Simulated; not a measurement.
# Phonon-limited resistivity of Ta2Al in the C11b ordering

Wanted: the electron–phonon coupling λ, α²F(ω) and the phonon-limited resistivity of Ta2Al in the C11b ordering, on meshes from cheap to dear.

Program: an electronic-structure code. Level of theory: DFT PBEsol, scalar-relativistic, plane waves, PAW, in the first sound run; inputs show where later runs differ. Results are calculated unless marked as measured.

The structure was built from a prototype and need not be the compound's stable phase.

## Step 1: Starting point

Symmetry: I4/mmm, No. 139, tetragonal system. Conventional cell: a = 3.279 Å, b = 3.279 Å, c = 9.836 Å, α = 90.00°, β = 90.00°, γ = 90.00°. Al has 8 Ta at 2.84 Å nearest. Ta has 4 Al at 2.84 Å and 4 Ta at 2.84 Å nearest. Farther neighbours are not listed.

Coordinates:

```cif
data_structure
_symmetry_space_group_name_H-M 'I4/mmm'
_symmetry_Int_Tables_number 139
_cell_length_a 3.2788
_cell_length_b 3.2788
_cell_length_c 9.8363
_cell_angle_alpha 90.000
_cell_angle_beta 90.000
_cell_angle_gamma 90.000
_cell_volume 105.74
loop_
_atom_site_label
_atom_site_type_symbol
_atom_site_symmetry_multiplicity
_atom_site_Wyckoff_symbol
_atom_site_fract_x
_atom_site_fract_y
_atom_site_fract_z
_atom_site_occupancy
Al1 Al 2 a 0.00000 0.00000 0.00000 1
Ta1 Ta 4 e 0.00000 0.00000 0.33333 1
```

## Step 2: Rough relaxation

Large forces or a large pressure at the start call for a first relaxation with loose thresholds.

The input, input.yaml:

```yaml
crystal:
  lattice:
    - [3.27878, 0.0, 0.0]
    - [0.0, 3.27878, 0.0]
    - [1.63939, 1.63939, 4.91817]
  atoms:
    - { symbol: Al, position: [0.0, 0.0, 0.0] }
    - { symbol: Ta, position: [0.66666667, 0.66666667, 0.66666667] }
    - { symbol: Ta, position: [0.33333333, 0.33333333, 0.33333333] }
kpoints:
  mp_grid: { grid: [6, 6, 6] }
hamiltonian:
  xc: pbesol
scf:
  occupations: { method: gaussian, width: 0.1 }
output:
  forces: true
  stress: true
  eigenvalues: true
relax:
  adjacent_minimum: "off"
  f_tol: 0.05
  max_steps: 80
  cell: { stress_tol: 0.5 }
```

Command:

```sh
$ dft run input.yaml --threads 4 --pin off --max-ram 8192MiB --backend cpu --events-out ev --progress --plain --runs-dir out
```

Numbers of over 12 decimals in the logs are rounded to 6 here.

Log:

```text
The last accepted step is kept in <dir> (removed where the run ends without a failure and the disk answers)
Engine: dft, aarch64-unknown-linux-gnu
Pseudopotentials: kind: paw
Pseudopotential: Al, paw, valence charge 3, recommended cutoff 420 eV (normal), Al.paw
Pseudopotential: Ta, paw, valence charge 13, recommended cutoff 420 eV (normal), Ta.paw
Functional definition: PBEsol
  exchange = pbesol_x
  correlation = pbesol_c
Crystal: 3 atoms, lattice volume = 52.872 Å³
Basis set: ecut = 420 eV, 1045 PW (Γ), exchange–correlation on 48×48×80 points (8 copies of the dense FFT grid, shifted against one another)
Bands: 19, of which v1, the nominal top of the filled ones, is band 15 counted from 1 (14 counted from 0)
Symmetry: 16 space group operations
Space group: I4/mmm (ITA 139), of the structure as read, at distance tolerance 3.8e-5 Å
k-points: 30 of 216
Non-local potential: Al, projectors of the file, l = 0: 2, l = 1: 2, l = 2: 1
Non-local potential: Ta, projectors of the file, l = 0: 3, l = 1: 2, l = 2: 2, l = 3: 1
PAW form: soft (Blöchl's): semilocal exchange-correlation on the pseudo side does not see the compensation charge
PAW frozen core: Al, regenerated for the run's functional, and the local potential with it (the file was generated under x = pbe(κ = 0.804, μ = 0.219515), c = pbe(β = 0.066725))
PAW frozen core: Ta, regenerated for the run's functional, and the local potential with it (the file was generated under x = pbe(κ = 0.804, μ = 0.219515), c = pbe(β = 0.066725))
PAW one-centre angular grid: Al, 110 points (default); XC on 64 Gauss nodes
PAW one-centre angular grid: Ta, 590 points (default); XC on 64 Gauss nodes
Initial density: superposition of atomic densities (neutral atoms: chi_scale 0, normalization atom), corrected by the library's trained network
Initial wavefunctions: pseudopotential atomic-orbital guess
Functional: x = pbesol(κ = 0.804, μ = 0.123457), c = pbesol(β = 0.046)
SCF iter   1: F=—  HF=-20137.505937 eV  |F-HF|=—  |Δ(HF+E_count)|=         —  Δρ=8.37e-3  dr2=2.64e-2  ethr=1.77e-3  ⟨swp⟩=5.1  Hψ=2709  notcnv=0
preconditioner: auto → Kerker (q_TF=auto, 2.468 Å⁻¹)  [metal: Δε(μ)=0.074 eV  Ē_g=4.966 eV  σ=0.100 eV  W_gap=0.37  n_scr=10 (ndim 8)  ℏωp=18.4 eV  f_vac=0.000  D(μ)=3.59/eV (n_scr^D=32)]
SCF iter   2: F=—  HF=-20137.501946 eV  |F-HF|=—  |Δ(HF+E_count)|=   3.99e-3  Δρ=4.91e-3  dr2=9.95e-3  ethr=9.10e-5  ⟨swp⟩=1.0  Hψ=811  notcnv=0
SCF iter   3: F=—  HF=-20137.499761 eV  |F-HF|=—  |Δ(HF+E_count)|=   2.18e-3  Δρ=4.17e-4  dr2=6.55e-5  ethr=3.43e-5  ⟨swp⟩=2.4  Hψ=719  notcnv=0
SCF iter   4: F=—  HF=-20137.499736 eV  |F-HF|=—  |Δ(HF+E_count)|=   2.51e-5  Δρ=7.55e-5  dr2=1.93e-6  ethr=2.26e-7  ⟨swp⟩=2.4  Hψ=894  notcnv=0
iter 5 did not close the SCF: its close was put off for the readings that it lacked (scf_convergence_deferred on its scf_iter line)
SCF iter   5: F=-20137.499736 eV  HF=-20137.499736 eV  |F-HF|=4.13e-8  |Δ(HF+E_count)|=   3.40e-7  Δρ=1.15e-5  dr2=8.09e-8  ethr=6.66e-9  ⟨swp⟩=2.1  Hψ=959  notcnv=0
SCF iter   6: F=-20137.499736 eV  HF=-20137.499736 eV  |F-HF|=2.44e-9  |Δ(HF+E_count)|=   2.29e-8  Δρ=2.47e-6  dr2=4.00e-9  ethr=2.79e-10  ⟨swp⟩=3.1  Hψ=1947  notcnv=0
SCF 1 converged in 6 iterations: F = -20137.499736 eV  dr2 = 4.00e-9
  greatest PAW one-centre occupation: 1.000 electrons in one spin orbital (limit 2), on the Ta atom at site 2 (counted from 0), in its partial waves of l = 0
relax step   1: F+E_penalty+E_count = -20137.49973572 eV  Δ(F+E_penalty+E_count) = +0.000e0 eV  max|allowed force component| = 8.152e-1 eV/Å  Δτ_max = 0.0000 Å  P = -5.526 GPa  Ω = 52.872 Å³  (6 SCF iters, dr2 threshold 1.00e-7 eV, accepted)
Crystal: 3 atoms, lattice volume = 50.767 Å³
Basis set: ecut = 420 eV, 995 PW (Γ), exchange–correlation on 48×48×80 points (8 copies of the dense FFT grid, shifted against one another)
Initial density: handed on by an earlier stage of this run
Initial wavefunctions: those handed on with the density
iter 1 solved again at ethr=6.17e-4 eV; its pass at ethr=3.10e-3 eV (dr2=1.79e-1 eV) is discarded
SCF iter   1: F=—  HF=-20137.773018 eV  |F-HF|=—  |Δ(HF+E_count)|=         —  Δρ=1.10e-2  dr2=1.80e-1  ethr=6.17e-4  ⟨swp⟩=1.0  Hψ=3764  notcnv=0
preconditioner: auto → Kerker (q_TF=auto, 2.485 Å⁻¹)  [metal: Δε(μ)=0.063 eV  Ē_g=5.284 eV  σ=0.100 eV  W_gap=0.32  n_scr=10 (ndim 8)  ℏωp=18.8 eV  f_vac=0.000  D(μ)=1.84/eV (n_scr^D=10)]
SCF iter   2: F=—  HF=-20137.746394 eV  |F-HF|=—  |Δ(HF+E_count)|=   2.66e-2  Δρ=6.18e-3  dr2=6.44e-2  ethr=6.17e-4  ⟨swp⟩=1.0  Hψ=570  notcnv=0
SCF iter   3: F=—  HF=-20137.730859 eV  |F-HF|=—  |Δ(HF+E_count)|=   1.55e-2  Δρ=9.75e-4  dr2=5.45e-4  ethr=2.22e-4  ⟨swp⟩=2.0  Hψ=785  notcnv=0
SCF iter   4: F=—  HF=-20137.730707 eV  |F-HF|=—  |Δ(HF+E_count)|=   1.52e-4  Δρ=1.54e-4  dr2=1.19e-5  ethr=1.88e-6  ⟨swp⟩=2.1  Hψ=809  notcnv=0
SCF iter   5: F=—  HF=-20137.730699 eV  |F-HF|=—  |Δ(HF+E_count)|=   8.05e-6  Δρ=2.71e-5  dr2=3.30e-7  ethr=4.11e-8  ⟨swp⟩=2.1  Hψ=760  notcnv=0
SCF iter   6: F=-20137.730699 eV  HF=-20137.730699 eV  |F-HF|=2.76e-9  |Δ(HF+E_count)|=   1.16e-7  Δρ=4.10e-6  dr2=6.48e-9  ethr=1.03e-9  ⟨swp⟩=5.4  Hψ=2289  notcnv=0
SCF 2 converged in 6 iterations: F = -20137.730699 eV  dr2 = 6.48e-9
relax step   2: F+E_penalty+E_count = -20137.73069917 eV  Δ(F+E_penalty+E_count) = -2.310e-1 eV  max|allowed force component| = 4.787e-1 eV/Å  Δτ_max = 0.0707 Å  P = +3.275 GPa  Ω = 50.767 Å³  energy of the carried Pulay correction = +7.039e-4 eV  (6 SCF iters, dr2 threshold 3.00e-7 eV, accepted)
Crystal: 3 atoms, lattice volume = 51.379 Å³
Basis set: ecut = 420 eV, 1015 PW (Γ), exchange–correlation on 48×48×80 points (8 copies of the dense FFT grid, shifted against one another)
iter 1 solved again at ethr=1.46e-4 eV; its pass at ethr=3.10e-3 eV (dr2=4.23e-2 eV) is discarded
SCF iter   1: F=—  HF=-20137.879389 eV  |F-HF|=—  |Δ(HF+E_count)|=         —  Δρ=7.68e-3  dr2=4.27e-2  ethr=1.46e-4  ⟨swp⟩=1.0  Hψ=3908  notcnv=0
preconditioner: auto → Kerker (q_TF=auto, 2.480 Å⁻¹)  [metal: Δε(μ)=0.076 eV  Ē_g=5.224 eV  σ=0.100 eV  W_gap=0.37  n_scr=10 (ndim 8)  ℏωp=18.7 eV  f_vac=0.000  D(μ)=3.57/eV (n_scr^D=32)]
SCF iter   2: F=—  HF=-20137.871656 eV  |F-HF|=—  |Δ(HF+E_count)|=   7.73e-3  Δρ=4.05e-3  dr2=1.22e-2  ethr=1.46e-4  ⟨swp⟩=1.0  Hψ=570  notcnv=0
SCF iter   3: F=—  HF=-20137.868565 eV  |F-HF|=—  |Δ(HF+E_count)|=   3.09e-3  Δρ=4.90e-4  dr2=1.28e-4  ethr=4.20e-5  ⟨swp⟩=2.2  Hψ=727  notcnv=0
SCF iter   4: F=—  HF=-20137.868536 eV  |F-HF|=—  |Δ(HF+E_count)|=   2.87e-5  Δρ=6.68e-5  dr2=2.70e-6  ethr=4.42e-7  ⟨swp⟩=2.0  Hψ=765  notcnv=0
iter 5 did not close the SCF: its close was put off for the readings that it lacked (scf_convergence_deferred on its scf_iter line)
SCF iter   5: F=-20137.868536 eV  HF=-20137.868536 eV  |F-HF|=7.78e-8  |Δ(HF+E_count)|=   6.08e-7  Δρ=1.36e-5  dr2=1.21e-7  ethr=9.30e-9  ⟨swp⟩=2.1  Hψ=765  notcnv=0
SCF iter   6: F=-20137.868536 eV  HF=-20137.868536 eV  |F-HF|=1.79e-9  |Δ(HF+E_count)|=   5.02e-8  Δρ=2.56e-6  dr2=3.03e-9  ethr=4.17e-10  ⟨swp⟩=2.9  Hψ=1967  notcnv=0
SCF 3 converged in 6 iterations: F = -20137.868536 eV  dr2 = 3.03e-9
relax step   3: F+E_penalty+E_count = -20137.86853566 eV  Δ(F+E_penalty+E_count) = -1.378e-1 eV  max|allowed force component| = 4.220e-1 eV/Å  Δτ_max = 0.0187 Å  P = -0.107 GPa  Ω = 51.379 Å³  energy of the carried Pulay correction = +4.963e-4 eV  (6 SCF iters, dr2 threshold 3.00e-7 eV, accepted)
[...]
relax step   4: F+E_penalty+E_count = -20137.88294246 eV  Δ(F+E_penalty+E_count) = -1.441e-2 eV  max|allowed force component| = 8.244e-2 eV/Å  Δτ_max = 0.0317 Å  P = +0.199 GPa  Ω = 51.050 Å³  energy of the carried Pulay correction = +6.075e-4 eV  (6 SCF iters, dr2 threshold 3.00e-7 eV, accepted)
[...]
relax step   5: F+E_penalty+E_count = -20137.88340301 eV  Δ(F+E_penalty+E_count) = -4.606e-4 eV  max|allowed force component| = 6.419e-3 eV/Å  Δτ_max = 0.0067 Å  P = -0.074 GPa  Ω = 51.081 Å³  energy of the carried Pulay correction = +5.970e-4 eV  (6 SCF iters, dr2 threshold 3.00e-7 eV, accepted)
Basis set: ecut = 420 eV, 1015 PW (Γ), exchange–correlation on 48×48×72 points (8 copies of the dense FFT grid, shifted against one another)
Initial wavefunctions: pseudopotential atomic-orbital guess (no wavefunctions were taken with the density)
iter 1 solved again at ethr=3.86e-8 eV; its pass at ethr=3.10e-3 eV (dr2=1.12e-5 eV) is discarded
SCF iter   1: F=—  HF=-20137.884003 eV  |F-HF|=—  |Δ(HF+E_count)|=         —  Δρ=3.24e-4  dr2=1.55e-6  ethr=3.86e-8  ⟨swp⟩=3.9  Hψ=4285  notcnv=0
preconditioner: auto → Kerker (q_TF=auto, 2.483 Å⁻¹)  [metal: Δε(μ)=0.027 eV  Ē_g=5.211 eV  σ=0.100 eV  W_gap=0.15  n_scr=10 (ndim 8)  ℏωp=18.7 eV  f_vac=0.000  D(μ)=3.34/eV (n_scr^D=32)]
SCF iter   2: F=—  HF=-20137.884012 eV  |F-HF|=—  |Δ(HF+E_count)|=   9.85e-6  Δρ=1.65e-4  dr2=4.10e-7  ethr=5.35e-9  ⟨swp⟩=1.0  Hψ=570  notcnv=0
iter 3 did not close the SCF: its close was put off for the readings that it lacked (scf_convergence_deferred on its scf_iter line)
SCF iter   3: F=-20137.884015 eV  HF=-20137.884015 eV  |F-HF|=1.31e-10  |Δ(HF+E_count)|=   2.05e-6  Δρ=1.87e-6  dr2=4.86e-10  ethr=1.41e-9  ⟨swp⟩=1.8  Hψ=847  notcnv=0
iter 4 did not close the SCF: its close was put off for the readings that it lacked (scf_convergence_deferred on its scf_iter line)
SCF iter   4: F=-20137.884015 eV  HF=-20137.884015 eV  |F-HF|=7.28e-12  |Δ(HF+E_count)|=  2.00e-10  Δρ=3.28e-7  dr2=3.26e-11  ethr=1.67e-12  ⟨swp⟩=2.0  Hψ=1002  notcnv=0
iter 5 did not close the SCF: its close was put off for the readings that it lacked (scf_convergence_deferred on its scf_iter line)
SCF iter   5: F=-20137.884015 eV  HF=-20137.884015 eV  |F-HF|=3.64e-12  |Δ(HF+E_count)|=  3.64e-12  Δρ=5.09e-8  dr2=1.73e-12  ethr=1.00e-12  ⟨swp⟩=1.0  Hψ=570  notcnv=0
iter 6 did not close the SCF: its close was put off for the readings that it lacked (scf_convergence_deferred on its scf_iter line)
SCF iter   6: F=-20137.884015 eV  HF=-20137.884015 eV  |F-HF|=3.64e-12  |Δ(HF+E_count)|=  3.64e-12  Δρ=1.06e-8  dr2=5.69e-14  ethr=1.00e-12  ⟨swp⟩=1.0  Hψ=570  notcnv=0
SCF iter   7: F=-20137.884015 eV  HF=-20137.884015 eV  |F-HF|=7.28e-12  |Δ(HF+E_count)|=  7.28e-12  Δρ=1.92e-9  dr2=1.96e-15  ethr=1.00e-12  ⟨swp⟩=1.0  Hψ=1260  notcnv=0
SCF 6 converged in 7 iterations: F = -20137.884015 eV  dr2 = 1.96e-15
relax step   6: F+E_penalty+E_count = -20137.88401453 eV  Δ(F+E_penalty+E_count) = -6.115e-4 eV  max|allowed force component| = 6.492e-3 eV/Å  Δτ_max = 0.0000 Å  P = -0.059 GPa  Ω = 51.081 Å³  stress off target by 2.13e-1 GPa  SCF on the basis re-selected at this cell (its energy is not comparable with the rows above)  (7 SCF iters)
basis re-selected at this cell: Δ(F+E_penalty+E_count) = -6.115e-4 eV, ΔP = +0.014 GPa vs the last step (what re-selecting the basis moved, of the pressure what is left beyond the Pulay correction that the steps carried, after the strain that the cell walked since its last selection, with what the two solves' SCF thresholds leave and, on support functions, any second-order correction that the steps lacked; it is no measure of the basis error at this ecutwfc). The dense FFT grid was sized anew with the basis: this SCF ran on 24×24×36 points, the steps before it on 24×24×40, so part of this shift can come from that change (see relax.cell in the input reference). [rest of the remark cut]
SCF converged after 7 iterations
Free energy (F): -20137.884015 eV
Harris-Foulkes:  -20137.884015 eV  (|F-HF|=7.28e-12)
Internal energy: -20137.867312 eV  (E = F + TS)
E sigma→0 (E₀):  -20137.875663 eV
Entropy (-TS):   -0.016702 eV (-5.567 meV/atom)
Fermi energy:    15.588890 eV
--- Per-component energies (eV) ---
  E_band       = -258.177746
  E_kinetic    = 757.078276
  E_local      = -1484.600473  (includes V_loc(G=0)·N_el)
  E_nonlocal   = 45.689739
  E_hartree    = 547.841487
  E_xc         = -473.950955
  E_vxc        = -437.503407  (∫ρ·V_xc dr)
  E_paw        = -17000.311543  (= ΣΔE_a)
  E_vpaw       = -234.525137  (= ΣTr[D̂ρ^β])
  E_aug_tail   = 0.000281  (compensation charges beyond the density's cutoff)
  E_ewald      = -2530.060556
  E_core_change = 0.446432  (= ΣΔE_core)
  E_smearing   = -0.016702  (= −TS)
  E_closure    = 0.000000  (closes the sum)
  Σ components = -20137.884015   (vs F -20137.884015, Δ=0.00e0)
--- Forces (eV/Å), atoms counted from 1 ---
  atom   1  Al    -0.00000000     0.00000000     0.00000000
  atom   2  Ta     0.00000000     0.00000000    -0.00649176
  atom   3  Ta     0.00000000     0.00000000     0.00649176
  max |Σ_I F_I| component: 1.73e-18 eV/Å
--- Stress (GPa, compression-positive) ---
        0.017286       0.000000       0.000000
        0.000000       0.017286       0.000000
        0.000000       0.000000      -0.212771
  P = ⅓ Tr σ = -0.0594 GPa (-0.594 kbar)
--- Band table (eV; the first three rows and the last of 30) ---
  k-point 0: bands = [... 11 lower, 14.5168, 15.7969, 15.7969, 15.8154, 16.1716, 17.0694, 17.0694, 19.4585]
  k-point 1: bands = [... 11 lower, 14.1506, 15.7128, 15.7128, 16.2183, 16.2365, 17.3462, 17.3462, 20.1123]
  k-point 2: bands = [... 11 lower, 13.4231, 15.5777, 15.5777, 16.3790, 17.0407, 18.0750, 18.0750, 20.0692]
  k-point 29: bands = [... 11 lower, 12.6074, 14.9298, 15.0576, 15.7544, 17.6314, 18.7398, 19.0451, 19.5169]
--- Relaxed structure (5 steps of the walk, 5 accepted, 1 SCFs on fresh bases) ---
  F+E_penalty+E_count = -20137.88401453 eV   max|allowed force component| = 6.492e-3 eV/Å   (the final SCF, on the basis selected at the relaxed cell)
  cell:  # Å, volume = 51.0810 Å³
    - [3.401303, 0.0, 0.0]
    - [0.0, 3.401303, 0.0]
    - [1.700652, 1.700652, 4.415388]
  atoms:
    - { symbol: Al, position: [1.1757242199007591e-19, 1.1757242199007692e-19, -2.3514484398015346e-19] }
    - { symbol: Ta, position: [0.668050, 0.668050, 0.663901] }
    - { symbol: Ta, position: [0.331950, 0.331950, 0.336099] }
```

It took 4 s on 4 threads of Arm Neoverse V1, shared host; peak memory 0.35 GiB.

Step by step:

```
step  energy less that of the first step (eV)  largest force component (eV/Å)  pressure (GPa)  volume (Å³)
   1                                   0.0000                          0.8152           -5.53        52.87
   2                                  -0.2310                          0.4787            3.27        50.77
   3                                  -0.3688                          0.4220           -0.11        51.38
   4                                  -0.3832                          0.0824            0.20        51.05
   5                                  -0.3837                          0.0064           -0.07        51.08
  6*                                  -0.3843                          0.0065           -0.06        51.08
```

Relaxation steps marked * repeat the geometry before them on a plane-wave basis chosen anew for their cell, so energy and pressure can jump there.

Forces are held to the 16 operations that the run works with; a distortion that breaks them can't arise in this run.

```
conventional cell, symmetrised  before  after   change
                         a (Å)   3.279  3.401   +3.7 %
                         b (Å)   3.279  3.401   +3.7 %
                         c (Å)   9.836  8.831  -10.2 %
              volume (Å³/atom)   17.62  17.03   -3.4 %
```

The atoms that moved most (Å, as changes of fractional coordinates times the final cell):

```
atom     dx     dy      dz  length
 Ta2  0.000  0.000  -0.012   0.012
 Ta3  0.000  0.000   0.012   0.012
```

Final coordinates:

```cif
data_structure
_symmetry_space_group_name_H-M 'P 1'
_symmetry_Int_Tables_number 1
_cell_length_a 3.4013
_cell_length_b 3.4013
_cell_length_c 5.0279
_cell_angle_alpha 70.230
_cell_angle_beta 70.230
_cell_angle_gamma 90.000
_cell_volume 51.08
loop_
_atom_site_label
_atom_site_type_symbol
_atom_site_fract_x
_atom_site_fract_y
_atom_site_fract_z
_atom_site_occupancy
Al1 Al 0.00000 0.00000 0.00000 1
Ta2 Ta 0.66805 0.66805 0.66390 1
Ta3 Ta 0.33195 0.33195 0.33610 1
```

Numbers from this step:

```yaml
pressure: -0.05940 GPa
volume_per_atom: 17.03 Å³
metallic_on_mesh: yes
gap_on_the_k_mesh: 0 eV
```

The largest force is now 0.0065 eV/Å and the largest stress component 0.21 GPa.

## Step 3: Relaxation

Lattice constant and positions set the bands and the force constants, so the cell is relaxed first.

input.yaml, the sections that differ from step 2:

```yaml
crystal:
  lattice:
    - [3.4013030831, 0.0, 0.0]
    - [0.0, 3.4013030831, 0.0]
    - [1.7006515415, 1.7006515415, 4.4153884575]
  atoms:
    - { symbol: Al, position: [0.0, 0.0, 0.0] }
    - { symbol: Ta, position: [0.6680495803, 0.6680495803, 0.6639008394] }
    - { symbol: Ta, position: [0.3319504197, 0.3319504197, 0.3360991606] }
kpoints:
  mp_grid: { grid: [10, 10, 10] }
relax:
  adjacent_minimum: "off"
  f_tol: 0.005
  max_steps: 80
  cell: { stress_tol: 0.05 }
# hamiltonian, scf, output: as in step 2
```

Log:

```text
[the first part of the log is left out]
  E_paw        = -17000.304474  (= ΣΔE_a)
  E_vpaw       = -234.512023  (= ΣTr[D̂ρ^β])
  E_aug_tail   = 0.000281  (compensation charges beyond the density's cutoff)
  E_ewald      = -2529.901145
  E_core_change = 0.446432  (= ΣΔE_core)
  E_smearing   = -0.013817  (= −TS)
  E_closure    = 0.000000  (closes the sum)
  Σ components = -20137.883096   (vs F -20137.883096, Δ=0.00e0)
--- Forces (eV/Å), atoms counted from 1 ---
  atom   1  Al     0.00000000     0.00000000     0.00000000
[...]
0.000000       0.000000      -0.001118
  P = ⅓ Tr σ = 0.0001 GPa (0.001 kbar)
--- Band table (eV; the first three rows and the last of 102) ---
[...]
--- Relaxed structure (5 steps of the walk, 4 accepted, 1 SCFs on fresh bases) ---
[...]
cell:  # Å, volume = 51.1051 Å³
    - [3.408377, 0, 1.929825099620121e-11]
    - [0, 3.408377, 1.929825197721858e-11]
    - [1.704189, 1.704189, 4.399151]
  atoms:
    - { symbol: Al, position: [0, 0, 0] }
    - { symbol: Ta, position: [0.668188, 0.668188, 0.663624] }
    - { symbol: Ta, position: [0.331812, 0.331812, 0.336376] }
```

Wall time 9.7 s (4 threads); peak memory 0.41 GiB; 36 s of CPU time.

Relaxation path:

```
step  energy less that of the first step (eV)  largest force component (eV/Å)  pressure (GPa)  volume (Å³)
   1                                   0.0000                          0.0376            0.04        51.08
   2                                   0.0007                          0.0828           -0.04        51.15
   3                                  -0.0007                          0.0003           -0.06        51.12
   4                                  -0.0007                          0.0004            0.05        51.09
   5                                  -0.0007                          0.0001            0.00        51.11
   6                                  -0.0007                          0.0001            0.00        51.11
```

The log counts 1 steps on a newly chosen plane-wave basis, not all of them marked here; energy and pressure can jump at such steps. Relaxation step 2 was tried and not accepted.

```
conventional cell, symmetrised  before  after  change
                         a (Å)   3.401  3.408  +0.2 %
                         b (Å)   3.401  3.408  +0.2 %
                         c (Å)   8.831  8.798  -0.4 %
              volume (Å³/atom)   17.03  17.04  +0.0 %
```

Final coordinates:

```
Al Ta
1.0
     3.40838    0.00000    0.00000
     0.00000    3.40838    0.00000
     1.70419    1.70419    4.39915
Al Ta
1 2
Cartesian
  0.0000 0.0000 0.0000
  3.4084 3.4084 2.9194
  1.7042 1.7042 1.4798
```

This step gave:

| Quantity | Value |
| --- | --- |
| pressure | 8.98e-5 GPa |
| volume per atom | 17.04 Å³ |

The largest force is now 9.1e-5 eV/Å and the largest stress component 0.0011 GPa.

(Continued in part 2 of 5.)

[Logs are printed without paths, hosts, clocks, repeated set-up lines and the standing remarks that a program may print on its own settings, such as how far it seeks lower states.]

[Hosts, paths, dates, database ids (printed as entryN), source tags and the programs' standing remarks are cut or masked in the printed files.]
